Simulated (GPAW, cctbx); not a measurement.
## By hand: from a DFT structure factor to an extinction distance in GaPt3

GaPt3, Pm-3m (no. 221), a = 3.9426 Å, b = 3.9426 Å, c = 3.9426 Å, α = 90.00°, β = 90.00°, γ = 90.00°.

```
atom  mult.  x    y    z
 Pt1      3  0  1/2  1/2
 Ga1      1  0    0    0
```

The structure was built from the Cu3Au structure type, with a starting volume within about 10 % of a database entry's, and then relaxed; it need not be the stable form.

A DFT run (GPAW, PBE, 450 eV, 6×6×6 k-points, Fermi–Dirac width 0.1 eV) gives the static X-ray structure factor of 111 as 217.617 e for the conventional cell; superposed free atoms give 218.172 e. **Problem.** Find the Fourier component V of the crystal potential and the two-beam extinction distance at 120 kV in both cases.

### 1. Geometry

The cell volume is Ω = 61.29 Å³ and d(111) = 2.2763 Å, so g = 1/d = 0.4393 Å⁻¹.

### 2. The nuclei

Electrons feel nuclei as well as electrons, so the nuclear charges are summed with the same phases.

Phase sums Σ exp(2πi h·x), turned so that the total is real and positive: Pt +3.000, Ga +1.000. Then F_Z = 78 × (+3.000) + 31 × (+1.000) = 265.00 e. The electron term has the same sign for this reflection.

### 3. Mott–Bethe

Poisson's equation, term by term, gives V = (e/4πε₀)(F_Z − F)/(πΩg²), with e/4πε₀ = 14.3996 V Å.

The prefactor is 14.3996 × 2.2763²/(π × 61.29) = 0.38752 V per electron. Free atoms: (265.00 − 218.172) × 0.38752 = 18.147 V. Crystal: (265.00 − 217.617) × 0.38752 = 18.362 V. F changes by -0.25 % and V by +1.2 %: the same 0.56 e is measured against F_Z − F = 46.8 e in place of F = 218.2 e.

### 4. Extinction distance

In the two-beam case ξ = 1/(λU) with U = 2γm₀eV/h², that is ξ = 150.41 V Å²/(γλV).

At 120 kV, λ = 0.03349 Å and γ = 1.2348. Free atoms: ξ = 200 Å. Crystal: ξ = 198 Å. The thickness fringes go as sin²(πt/ξ), so the two patterns slip by a quarter of a period when t|1/ξ₁ − 1/ξ₀| = 1/4, at t ≈ 423 nm. Thermal motion, absorption and many-beam coupling, left out here, change a real pattern.

### 5. Answer

V(111) is 18.36 V against 18.15 V, and ξ is 198 against 200 Å. Limits: static atoms, two beams.

Wall times of the underlying runs (GaPt3), on shared hosts:

| program | run | level | atoms | k-mesh | cutoff | hardware | wall time |
| --- | --- | --- | --- | --- | --- | --- | --- |
| GPAW | relaxation | PBE | 4 | 5×5×5 | 570 eV | 4 MPI ranks of Arm Neoverse N1 | 34 s |
| GPAW | SCF and density | PBE | 4 | 6×6×6 | 450 eV | 4 MPI ranks of Arm Neoverse N1 | 14 s |
| cctbx | structure factors | – | – | – | – | 1 thread of Arm Neoverse N1 | 0.42 s |

Each time is that of one step. Some steps read the files of earlier runs, which need not all be listed here.

[Outputs are excerpts: Python notices, other lines and further rows are left out; steps that failed or that the build refused (PBEsol, TPSS) are not shown.]

[Logs are printed without paths, hosts, clocks, repeated set-up lines and the standing remarks that a program may print on its own settings, such as how far it seeks lower states.]
